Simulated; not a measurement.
## Pt(100): dipole of the cell against applied field, fitted and tested on a withheld row

System: Pt(100), 6 Pt in the cell. Cell as run: a = 2.772, b = 2.772, c = 27.800 Å, angles 90.0, 90.0, 90.0°, 6 atoms. From the study “How Pt(100) screens a field”.

Method: plane-wave DFT, PBE, built-in PAW; screening of a field by a metal slab. The program's warnings: xc potential rough in thin density. The atoms are held at bulk positions with the tabulated experimental lattice constant.

The table, with one value held back:

```
applied field (V/Å)  dipole of the cell (e·Å)
               -0.2                   -0.1092
               -0.1                   -0.0546
              -0.05                   -0.0273
                  0                    0.0000
               0.05                    0.0273
                0.1                    0.0546
                0.2                    0.1092
                0.4                         ?
```

Q: Choose a law, fit it, and give the withheld dipole of the cell (applied field = 0.4 V/Å).

**Law.** In a weak field the induced dipole is proportional to the field, so the points should lie on a straight line whose intercept is the permanent dipole. In symbols, p = c0 + c1 F, with dipole of the cell in e·Å.

**Fit.** Least squares on 7 rows: the means are -3.9651e-18 for F and 1.9825e-18 for the value; the sums about the means are Sxx = 0.105 and Sxy = 0.05733. So c1 = Sxy/Sxx = 0.546 and c0 = 1.9825e-18 − c1 × (-3.9651e-18) = 0.

```
applied field (V/Å)  computed       fit  computed − fit
               -0.2   -0.1092  -0.10920         0.00000
               -0.1   -0.0546  -0.05460         0.00000
              -0.05   -0.0273  -0.02730         0.00000
                  0    0.0000   0.00000         0.00000
               0.05    0.0273   0.02730         0.00000
                0.1    0.0546   0.05460         0.00000
                0.2    0.1092   0.10920         0.00000
```

The slope, 0.546 e Å²/V, is the response of the cell; times 14.40 eV Å it is a polarisability volume α of 7.86 Å³. Over the cell's area of 7.683 Å², 4πα/A = 12.9 Å, which in a slab model is d (1 − 1/ε).

**Prediction.** At applied field = 0.4 V/Å the law predicts 0.21840 e·Å. The computed value is 0.2184 e·Å, within one unit of its last digit of the prediction. The row lies beyond the fitted rows, so this is an extrapolation. The miss is of the size of the rounding of the printed values.

Measured cost of this study's runs, whether or not they are used above (SCF, PBE, Pt, 6 atoms, k-mesh 18×18×1, cutoff 420 eV): 8 runs, 17 to 24 s each, on 4 threads of Intel Xeon Platinum 8259CL at 2.50GHz (Skylake/Cascade Lake), shared host.

[Logs are printed without paths, hosts, clocks, repeated set-up lines and the standing remarks that a program may print on its own settings, such as how far it seeks lower states.]

[Hosts, paths, dates, database ids (printed as entryN), source tags and the programs' standing remarks are cut or masked in the printed files.]

[Maps of the electrostatic potential energy from the program leave out the sawtooth potential of an applied field or a dipole correction, so their vacuum need not be flat; planar profiles and work functions include it.]
